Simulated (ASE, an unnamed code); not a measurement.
# SiC(111) slab, H on both faces (450 atoms): from LDA to hybrid functionals, part 2 of 3

Aim: see how levels and forces of SiC(111) slab, H on both faces (450 atoms) change from semilocal to hybrid functionals, and at what cost.

unnamed code; Kohn-Sham DFT, PBE+D3(BJ), PAW (set soft_2), plane waves.

The cell: 200 Si, 200 C and 50 H. Beside vacuum, support functions can miss their usual error bounds without a warning. The Brillouin zone is sampled at Γ only, in a cell whose shortest periodic width is 13 Å.

So far. Step 3 (Functional HSE06+D3(BJ)): Forces differ from the reference by 46 meV/Å r.m.s., 7.3 % of their size; the gap by +0.92 eV. It took 67 s and 21 cycles; the reference's time can't be set against it, since the two runs asked for unlike analyses. Step 4 (Functional r2SCAN+D3(BJ) (500 eV)): Forces differ from the reference by 46 meV/Å r.m.s., 7.3 % of their size; the gap by +0.34 eV. It took 9.3 s and 9 cycles; the reference's time can't be set against it, since the two runs asked for unlike analyses.

### Step 5. Functional LDA (no dispersion)

LDA has no gradient correction and tends to overbind. Besides, the dispersion term is dropped.

This step: Kohn-Sham DFT, LDA, PAW (set soft_2), plane waves (unnamed code).

The input, input.yaml:

```yaml
crystal:
  lattice:
    - [15.41493, 0.0, 0.0]
    - [7.70746, 13.34972, 0.0]
    - [0.0, 0.0, 30.82004]
  atoms:
    [... the 450 atom lines of step 2 ...]
kpoints:
  mp_grid: { grid: [1, 1, 1] }
hamiltonian:
  xc: lda
scf:
  occupations: { method: fixed }
output:
  forces: true
  populations: true
  dos:
    method: { smearing: { sigma: 0.08 } }
    de: 0.1
    projected:
      site_lists:
        C: [C]
        H: [H]
        Si: [Si]
        hydrogen: [400, 401, 402, 403, 404, 405, 406, 407, 408, 409, 410, 411, 412, 413, 414, 415, 416, 417, 418, 419, 420, 421, 422, 423, 424, 425, 426, 427, 428, 429, 430, 431, 432, 433, 434, 435, 436, 437, 438, 439, 440, 441, 442, 443, 444, 445, 446, 447, 448, 449]
  eigenvalues: true
```

Run with:

```
dft run input.yaml --threads 32 --pin off --max-ram 143360MiB --backend cuda --events-out ev --progress --plain --runs-dir out
```

Output:

```text
[...]
GPU FFT provider: cuFFT
GPU libraries: cuBLAS 13.8.1, cuFFT 12.4.0, cuSOLVER 12.3.2
[...]
Crystal: 450 atoms, lattice volume = 6342.302 Å³
Basis set: ecut = 420 eV, 123919 PW (Γ)
Bands: 1275, of which v1, the nominal top of the filled ones, is band 825 counted from 1 (824 counted from 0)
Symmetry: 1 space group operations
[...]
k-points: 1
[...]
GPU buffer pool allocated for 2519424 grid points (all kernels)
[...]
SCF iter   1: F=—  HF=-171205.982560 eV  |F-HF|=—  |Δ(HF+E_count)|=         —  Δρ=6.40e-3  dr2=5.34e0  ethr=1.77e-3  ⟨swp⟩=5.0  Hψ=5505  notcnv=0  defer=444
[...]
SCF iter   8: F=—  HF=-171204.792005 eV  |F-HF|=—  |Δ(HF+E_count)|=   6.89e-7  Δρ=2.01e-6  dr2=3.38e-7  ethr=2.45e-10  ⟨swp⟩=2.0  Hψ=1634  notcnv=0  defer=444
SCF iter   9: F=-171204.792005 eV  HF=-171204.792005 eV  |F-HF|=3.19e-8  |Δ(HF+E_count)|=   3.04e-8  Δρ=6.57e-7  dr2=5.10e-8  ethr=6.06e-12  ⟨swp⟩=32.0  Hψ=12140  notcnv=0
SCF 1 converged in 9 iterations: F = -171204.792005 eV  dr2 = 5.10e-8
[...]
SCF converged after 9 iterations
Free energy (F): -171204.792005 eV
[...]
Internal energy: -171204.792005 eV  (E = F + TS)
E sigma→0 (E₀):  -171204.792005 eV
Fermi energy:    4.658399 eV
[...]
Σ components = -171204.792005   (vs F -171204.792005, Δ=0.00e0)
--- Forces (eV/Å), atoms counted from 1 ---
[... 450 lines of forces left out ...]
  max |Σ_I F_I| component: 9.22e-4 eV/Å
--- Band table (eV) ---
[... left out ...]
--- Löwdin populations: 450 sites ---
  site symbol       q [e]
[... 450 lines, one an atom, left out ...]
  spilling = 0.009838 (of n_electrons = 1650.000000)
```

The job ended after 6.1 s (1 × NVIDIA GB200 with 32 threads of Arm Neoverse V2, shared host; peak memory 2.8 GiB).

That memory is the host's; the program planned up to 22.1 GiB on the GPU.

Keys that differ from the reference: hamiltonian.dispersion removed and hamiltonian.xc = "lda".

Forces differ from the reference by 66 meV/Å r.m.s., 11 % of their size; the gap by -0.030 eV.

### Step 6. Functional HSE06+D3(BJ), support functions

HSE06 mixes in a quarter of exact exchange at short range, which counters self-interaction, at a higher cost. Besides, the parameters of the dispersion term change with the functional and the basis becomes support functions.

This step: Kohn-Sham DFT, HSE06+D3(BJ), PAW (set soft_2), localised support functions (medium) (unnamed code).

input.yaml, the sections that differ from step 5:

```yaml
hamiltonian:
  xc: hse06
  dispersion: d3bj
scf:
  occupations: { method: fixed }
  eigensolver: { kind: { support_functions: { accuracy: medium } } }
  mixing: { beta: 0.2 }
  max_iter: 150
output:
  forces: true
  populations: true
  dos:
    method: { smearing: { sigma: 0.08 } }
    de: 0.1
    projected:
      site_lists:
        C: [C]
        H: [H]
        Si: [Si]
        hydrogen: [400, 401, 402, 403, 404, 405, 406, 407, 408, 409, 410, 411, 412, 413, 414, 415, 416, 417, 418, 419, 420, 421, 422, 423, 424, 425, 426, 427, 428, 429, 430, 431, 432, 433, 434, 435, 436, 437, 438, 439, 440, 441, 442, 443, 444, 445, 446, 447, 448, 449]
# crystal, kpoints: as in step 5
```

Output:

```text
Warning: scf.eigensolver.kind.support_functions: disabling space-group detection — the functions' gradient is summed over unrotated k-points, so no spatial operation reduces the k-mesh or symmetrises the density; time reversal is kept, so that k and −k are solved as one point where they differ and the mesh holds both, and exact exchange and, on two spinor components, a DFT+U term hold to it where the run has them: [...]
settings of this run that can trade accuracy for cost: scf.eigensolver.kind.support_functions [...]
[...]
GPU FFT provider: cuFFT
GPU libraries: cuBLAS 13.8.1, cuFFT 12.4.0, cuSOLVER 12.3.2
[...]
Crystal: 450 atoms, lattice volume = 6342.302 Å³
Basis set: ecut = 420 eV, 123919 PW (Γ), exchange–correlation on 216×216×432 points (8 copies of the dense FFT grid, shifted against one another)
Bands: 990, of which v1, the nominal top of the filled ones, is band 825 counted from 1 (824 counted from 0)
Symmetry: 1 space group operations
k-points: 1
[...]
GPU buffer pool allocated for 2519424 grid points (all kernels)
Eigensolver: Support functions (medium, 72×72×144 points, laid for a spacing of at most 0.228497 Å, radius 3.744739 Å, up to 4.004130 Å in less dense regions, 77 sites without an atom, 3 species' potentials softened for the grid, 3 wholly corrected for its errors in the mean over positions, [...]
[...]
Frozen-core exchange: fock
SCF iter   1: F=—  HF=-178790.924661 eV  |F-HF|=—  |Δ(HF+E_count)|=         —  Δρ=1.34e-1  dr2=1.41e3  ethr=1.00e-1
[...]
SCF iter  18: F=—  HF=-178465.022268 eV  |F-HF|=—  |Δ(HF+E_count)|=   2.43e-6  Δρ=3.86e-6  dr2=1.07e-6  ethr=1.02e-10  κ⁻¹=3.3e-6(r=8)
SCF iter  19: F=-178465.022273 eV  HF=-178465.022274 eV  |F-HF|=4.06e-7  |Δ(HF+E_count)|=   5.94e-6  Δρ=2.84e-6  dr2=5.32e-7  ethr=6.49e-11
No other occupation of the levels around the gap (2.436 eV) was tried. Of the excitations found among 13 occupied and 13 unoccupied levels over 4.09 eV the one that comes closest to being self-consistent, from an occupied level near C atom 241 (99 % of it band 824) into an unoccupied one near Si atom 74 (92 % of it band 825), [...]
SCF 1 converged in 19 iterations: F = -178465.056207 eV  dr2 = 5.32e-7
[...]
output.dos: on the support functions the solved levels are converged up to 5.189 eV from the Fermi level, so that the curves end at 4.648 eV, below the run's highest bands: a larger scf.n_extra_bands or scf.max_iter (beside forces or a stress its default or more) can extend them
SCF converged after 19 iterations
[...]
Free energy (F): -178465.056207 eV
Frozen-core exchange: fock
[...]
Internal energy: -178465.056207 eV  (E = F + TS)
E sigma→0 (E₀):  -178465.056207 eV
Fermi energy:    4.255760 eV
[...]
Σ components = -178465.056207   (vs F -178465.056207, Δ=0.00e0)
Long-range exchange: its coarse grid errs by some 3.4e-3 eV a cell, by an estimate without the compensation charges of PAW files and what lies past its reach
--- Forces (eV/Å), atoms counted from 1 ---
[... 450 lines of forces left out ...]
  max |Σ_I F_I| component: 7.36e-2 eV/Å
--- Band table (eV) ---
[... left out ...]
  guard bands above this table: 92 of the run's 990 bands (output.publish_guard_bands: true publishes all)
--- Löwdin populations: 450 sites ---
  site symbol       q [e]
[... 450 lines, one an atom, left out ...]
  spilling = 0.010602 (of n_electrons = 1650.000000)
```

It took 29 s on 1 × NVIDIA GB200 with 32 threads; peak memory 4.8 GiB; 84 s of CPU time.

That memory is the host's; the program planned up to 22.9 GiB on the GPU.

The program notes that the band table was not solved further than the SCF left it and it switched symmetry off.

Keys that differ from the reference: hamiltonian.xc = "hse06", support_functions.accuracy = "medium", scf.max_iter = 150 and scf.mixing.beta = 0.2.

Forces differ from the reference by 47 meV/Å r.m.s., 7.5 % of their size; the gap by +0.92 eV. It took 29 s and 19 cycles; the reference's time can't be set against it, since the two runs asked for unlike analyses. Against plane waves with the same functional the forces differ by 1.8 meV/Å r.m.s.

### Step 7. Functional PBE0+D3(BJ)

PBE0 mixes in a quarter of exact exchange at all ranges. Besides, the parameters of the dispersion term change with the functional.

This step: Kohn-Sham DFT, PBE0+D3(BJ), PAW (set soft_2), plane waves (unnamed code).

input.yaml, the sections that differ from step 6:

```yaml
hamiltonian:
  xc: pbe0
  dispersion: d3bj
scf:
  occupations: { method: fixed }
output:
  forces: true
  populations: true
  dos:
    method: { smearing: { sigma: 0.08 } }
    de: 0.1
    projected:
      site_lists:
        C: [C]
        H: [H]
        Si: [Si]
        hydrogen: [400, 401, 402, 403, 404, 405, 406, 407, 408, 409, 410, 411, 412, 413, 414, 415, 416, 417, 418, 419, 420, 421, 422, 423, 424, 425, 426, 427, 428, 429, 430, 431, 432, 433, 434, 435, 436, 437, 438, 439, 440, 441, 442, 443, 444, 445, 446, 447, 448, 449]
  eigenvalues: true
# crystal, kpoints: as in step 6
```

Output:

```text
[...]
GPU FFT provider: cuFFT
GPU libraries: cuBLAS 13.8.1, cuFFT 12.4.0, cuSOLVER 12.3.2
[...]
Crystal: 450 atoms, lattice volume = 6342.302 Å³
Basis set: ecut = 420 eV, 123919 PW (Γ), exchange–correlation on 216×216×432 points (8 copies of the dense FFT grid, shifted against one another)
Bands: 1275, of which v1, the nominal top of the filled ones, is band 825 counted from 1 (824 counted from 0)
Symmetry: 1 space group operations
[...]
k-points: 1
[...]
GPU buffer pool allocated for 2519424 grid points (all kernels)
[...]
SCF iter   1: F=—  HF=-178331.586071 eV  |F-HF|=—  |Δ(HF+E_count)|=         —  Δρ=3.07e-3  dr2=4.18e0  ethr=1.77e-3  ⟨swp⟩=11.0  Hψ=9409  notcnv=0  reapply=1
[...]
SCF iter   7: F=—  HF=-178330.977382 eV  |F-HF|=—  |Δ(HF+E_count)|=   5.89e-4  Δρ=5.40e-5  dr2=5.01e-4  ethr=6.71e-8  ⟨swp⟩=8.0  Hψ=4318  notcnv=0
SCF iter   8: F=-178330.977471 eV  HF=-178330.977460 eV  |F-HF|=1.13e-5  |Δ(HF+E_count)|=   7.81e-5  Δρ=2.36e-5  dr2=3.65e-5  ethr=3.04e-8  ⟨swp⟩=8.0  Hψ=4284  notcnv=0
SCF 1 stopped early in 8 iterations: F = -178330.977471 eV  dr2 = 3.65e-5
[...]
GPU FFT provider: cuFFT
GPU libraries: cuBLAS 13.8.1, cuFFT 12.4.0, cuSOLVER 12.3.2
[...]
GPU buffer pool allocated for 2519424 grid points (all kernels)
[...]
Exchange kernel: α = 0.2500, full range, Wigner–Seitz truncation, v(0) = 11069.4200 eV·Å³, q-mesh 1×1×1, nearest image of the exchange supercell L = 15.41 Å, pair-density grid 72×72×144, without the augmentation charges, whose exchange is taken in its separable form (sized by the pseudopotential files, [...]
Frozen-core exchange: fock
SCF iter   1: F=—  HF=-178506.074148 eV  |F-HF|=—  |Δ(HF+E_count)|=         —  Δρ=4.53e-3  dr2=7.64e-1  ethr=2.21e-8  ⟨swp⟩=16.0  Hψ=13308  notcnv=0  reapply=2
[...]
SCF iter   7: F=—  HF=-178506.530883 eV  |F-HF|=—  |Δ(HF+E_count)|=   1.33e-2  Δρ=1.03e-4  dr2=7.84e-4  ethr=2.21e-8  ⟨swp⟩=10.0  Hψ=5660  notcnv=0
SCF iter   8: F=-178506.530630 eV  HF=-178506.530649 eV  |F-HF|=1.86e-5  |Δ(HF+E_count)|=   2.34e-4  Δρ=1.62e-5  dr2=8.08e-5  ethr=2.21e-8  ⟨swp⟩=5.0  Hψ=4160  notcnv=0
SCF 2 stopped early in 8 iterations: F = -178506.530630 eV  dr2 = 8.08e-5
[...]
hybrid outer 1: dexx = +7.840e-1 eV, tail = 2.93e-4 eV
GPU FFT provider: cuFFT
GPU libraries: cuBLAS 13.8.1, cuFFT 12.4.0, cuSOLVER 12.3.2
[...]
GPU buffer pool allocated for 2519424 grid points (all kernels)
[...]
Frozen-core exchange: fock
SCF iter   1: F=—  HF=-178506.526691 eV  |F-HF|=—  |Δ(HF+E_count)|=         —  Δρ=1.55e-5  dr2=3.81e-5  ethr=8.86e-8  ⟨swp⟩=8.0  Hψ=5092  notcnv=0  reapply=1
[...]
SCF iter   5: F=-178506.526691 eV  HF=-178506.526691 eV  |F-HF|=1.39e-8  |Δ(HF+E_count)|=   6.02e-9  Δρ=4.48e-7  dr2=5.72e-8  ethr=7.22e-12 (applied; sched 4.72e-12)  ⟨swp⟩=7.0  Hψ=4104  notcnv=0
SCF 3 converged in 5 iterations: F = -178506.526691 eV  dr2 = 5.72e-8
[...]
Free energy (F): -178506.526692 eV
Frozen-core exchange: fock
[...]
Internal energy: -178506.526692 eV  (E = F + TS)
E sigma→0 (E₀):  -178506.526692 eV
Fermi energy:    3.876737 eV
[...]
Σ components = -178506.526692   (vs F -178506.526692, Δ=2.91e-11)
--- Forces (eV/Å), atoms counted from 1 ---
[... 450 lines of forces left out ...]
  max |Σ_I F_I| component: 4.91e-4 eV/Å
--- Band table (eV) ---
[... left out ...]
--- Löwdin populations: 450 sites ---
  site symbol       q [e]
[... 450 lines, one an atom, left out ...]
  spilling = 0.010594 (of n_electrons = 1650.000000)
```

Wall time 67 s (1 × NVIDIA GB200 with 32 threads); peak memory 9.9 GiB.

That memory is the host's; the program planned up to 31.3 GiB on the GPU.

Forces differ from the reference by 48 meV/Å r.m.s., 7.6 % of their size; the gap by +1.6 eV. It took 67 s and 21 cycles; the reference's time can't be set against it, since the two runs asked for unlike analyses.

### Step 8. Functional PBEsol+D3(BJ)

PBEsol restores the gradient expansion of exchange for slowly varying densities and usually gives shorter bonds in solids than PBE. Besides, the parameters of the dispersion term change with the functional.

This step: Kohn-Sham DFT, PBEsol+D3(BJ), PAW (set soft_2), plane waves (unnamed code).

input.yaml: that of step 7 with these lines changed.

```diff
@@ -10,3 +10,3 @@
 hamiltonian:
-  xc: pbe0
+  xc: pbesol
   dispersion: d3bj
```

Output:

```text
[...]
GPU FFT provider: cuFFT
GPU libraries: cuBLAS 13.8.1, cuFFT 12.4.0, cuSOLVER 12.3.2
[...]
Crystal: 450 atoms, lattice volume = 6342.302 Å³
Basis set: ecut = 420 eV, 123919 PW (Γ), exchange–correlation on 216×216×432 points (8 copies of the dense FFT grid, shifted against one another)
Bands: 1275, of which v1, the nominal top of the filled ones, is band 825 counted from 1 (824 counted from 0)
Symmetry: 1 space group operations
[...]
k-points: 1
[...]
GPU buffer pool allocated for 2519424 grid points (all kernels)
[...]
SCF iter   1: F=—  HF=-174600.343409 eV  |F-HF|=—  |Δ(HF+E_count)|=         —  Δρ=6.25e-3  dr2=6.37e0  ethr=1.77e-3  ⟨swp⟩=5.0  Hψ=5509  notcnv=0  defer=444
[...]
SCF iter   8: F=—  HF=-174599.025276 eV  |F-HF|=—  |Δ(HF+E_count)|=   1.85e-6  Δρ=1.71e-6  dr2=2.79e-7  ethr=1.51e-10  ⟨swp⟩=2.0  Hψ=1656  notcnv=0  defer=444
SCF iter   9: F=-174599.025276 eV  HF=-174599.025276 eV  |F-HF|=1.74e-8  |Δ(HF+E_count)|=   4.88e-8  Δρ=5.59e-7  dr2=3.91e-8  ethr=6.06e-12  ⟨swp⟩=39.0  Hψ=12239  notcnv=0
SCF 1 converged in 9 iterations: F = -174599.025276 eV  dr2 = 3.91e-8
[...]
SCF converged after 9 iterations
Free energy (F): -174599.025276 eV
[...]
Internal energy: -174599.025276 eV  (E = F + TS)
E sigma→0 (E₀):  -174599.025276 eV
Fermi energy:    4.834906 eV
[...]
Σ components = -174599.025276   (vs F -174599.025276, Δ=0.00e0)
--- Forces (eV/Å), atoms counted from 1 ---
[... 450 lines of forces left out ...]
  max |Σ_I F_I| component: 8.42e-5 eV/Å
--- Band table (eV) ---
[... left out ...]
--- Löwdin populations: 450 sites ---
  site symbol       q [e]
[... 450 lines, one an atom, left out ...]
  spilling = 0.009983 (of n_electrons = 1650.000000)
```

It took 5.8 s on 1 × NVIDIA GB200 with 32 threads; peak memory 2.8 GiB.

That memory is the host's; the program planned up to 22 GiB on the GPU.

Forces differ from the reference by 42 meV/Å r.m.s., 6.7 % of their size; the gap by -0.098 eV.

### Step 9. Functional B3LYP+D3(BJ)

B3LYP mixes in a fifth of exact exchange at all ranges, with LYP correlation. Besides, the parameters of the dispersion term change with the functional.

This step: Kohn-Sham DFT, B3LYP+D3(BJ), PAW (set soft_2), plane waves (unnamed code).

input.yaml: that of step 8 with these lines changed.

```diff
@@ -10,3 +10,3 @@
 hamiltonian:
-  xc: pbesol
+  xc: b3lyp
   dispersion: d3bj
```

Output:

```text
[...]
GPU FFT provider: cuFFT
GPU libraries: cuBLAS 13.8.1, cuFFT 12.4.0, cuSOLVER 12.3.2
[...]
Crystal: 450 atoms, lattice volume = 6342.302 Å³
Basis set: ecut = 420 eV, 123919 PW (Γ), exchange–correlation on 216×216×432 points (8 copies of the dense FFT grid, shifted against one another)
Bands: 1275, of which v1, the nominal top of the filled ones, is band 825 counted from 1 (824 counted from 0)
Symmetry: 1 space group operations
[...]
k-points: 1
[...]
GPU buffer pool allocated for 2519424 grid points (all kernels)
[...]
SCF iter   1: F=—  HF=-179275.225817 eV  |F-HF|=—  |Δ(HF+E_count)|=         —  Δρ=1.18e-2  dr2=1.30e1  ethr=1.77e-3  ⟨swp⟩=11.0  Hψ=9517  notcnv=0  reapply=1
[...]
SCF iter   7: F=—  HF=-179271.511071 eV  |F-HF|=—  |Δ(HF+E_count)|=   1.14e-3  Δρ=8.91e-5  dr2=4.55e-4  ethr=1.26e-7  ⟨swp⟩=10.0  Hψ=4888  notcnv=0
SCF iter   8: F=-179271.511603 eV  HF=-179271.511505 eV  |F-HF|=9.84e-5  |Δ(HF+E_count)|=   4.34e-4  Δρ=5.24e-5  dr2=1.86e-4  ethr=2.76e-8  ⟨swp⟩=9.0  Hψ=4627  notcnv=0
SCF 1 stopped early in 8 iterations: F = -179271.511603 eV  dr2 = 1.86e-4
[...]
GPU FFT provider: cuFFT
GPU libraries: cuBLAS 13.8.1, cuFFT 12.4.0, cuSOLVER 12.3.2
[...]
GPU buffer pool allocated for 2519424 grid points (all kernels)
[...]
Frozen-core exchange: fock
SCF iter   1: F=—  HF=-179499.261798 eV  |F-HF|=—  |Δ(HF+E_count)|=         —  Δρ=3.79e-3  dr2=5.45e-1  ethr=1.13e-7  ⟨swp⟩=16.0  Hψ=11355  notcnv=0  reapply=1
[...]
SCF iter   7: F=—  HF=-179499.537055 eV  |F-HF|=—  |Δ(HF+E_count)|=   6.11e-3  Δρ=8.11e-5  dr2=4.40e-4  ethr=1.32e-8  ⟨swp⟩=7.0  Hψ=5381  notcnv=0
SCF iter   8: F=-179499.536962 eV  HF=-179499.536974 eV  |F-HF|=1.24e-5  |Δ(HF+E_count)|=   8.06e-5  Δρ=2.05e-5  dr2=4.48e-5  ethr=1.32e-8  ⟨swp⟩=5.0  Hψ=4154  notcnv=0
SCF 2 stopped early in 8 iterations: F = -179499.536962 eV  dr2 = 4.48e-5
[...]
hybrid outer 1: dexx = +4.281e-1 eV, tail = 1.41e-4 eV
GPU FFT provider: cuFFT
GPU libraries: cuBLAS 13.8.1, cuFFT 12.4.0, cuSOLVER 12.3.2
[...]
GPU buffer pool allocated for 2519424 grid points (all kernels)
[...]
Frozen-core exchange: fock
SCF iter   1: F=—  HF=-179499.534646 eV  |F-HF|=—  |Δ(HF+E_count)|=         —  Δρ=1.52e-5  dr2=2.02e-5  ethr=4.27e-8  ⟨swp⟩=8.0  Hψ=5235  notcnv=0  reapply=1
[...]
SCF iter   5: F=-179499.534650 eV  HF=-179499.534650 eV  |F-HF|=5.15e-9  |Δ(HF+E_count)|=   1.65e-8  Δρ=3.45e-7  dr2=1.66e-8  ethr=8.36e-12 (applied; sched 6.15e-12)  ⟨swp⟩=6.0  Hψ=3999  notcnv=0
SCF 3 converged in 5 iterations: F = -179499.534650 eV  dr2 = 1.66e-8
[...]
Free energy (F): -179499.534650 eV
Frozen-core exchange: fock
[...]
Internal energy: -179499.534650 eV  (E = F + TS)
E sigma→0 (E₀):  -179499.534650 eV
Fermi energy:    4.192700 eV
[...]
Σ components = -179499.534650   (vs F -179499.534650, Δ=-2.91e-11)
--- Forces (eV/Å), atoms counted from 1 ---
[... 450 lines of forces left out ...]
  max |Σ_I F_I| component: 8.33e-5 eV/Å
--- Band table (eV) ---
[... left out ...]
--- Löwdin populations: 450 sites ---
  site symbol       q [e]
[... 450 lines, one an atom, left out ...]
  spilling = 0.010615 (of n_electrons = 1650.000000)
```

Run time: 65 s. Hardware: 1 × NVIDIA GB200 with 32 threads; peak memory 10 GiB; 3.6 min of CPU time.

That memory is the host's; the program planned up to 31.3 GiB on the GPU.

Forces differ from the reference by 73 meV/Å r.m.s., 12 % of their size; the gap by +1.6 eV. It took 65 s and 21 cycles; the reference's time can't be set against it, since the two runs asked for unlike analyses.

(Part 2 of 3 ends here.)

[Logs are printed without paths, hosts, clocks, repeated set-up lines and the standing remarks that a program may print on its own settings, such as how far it seeks lower states.]

[Hosts, paths, dates, database ids (printed as entryN), source tags and the programs' standing remarks are cut or masked in the printed files.]
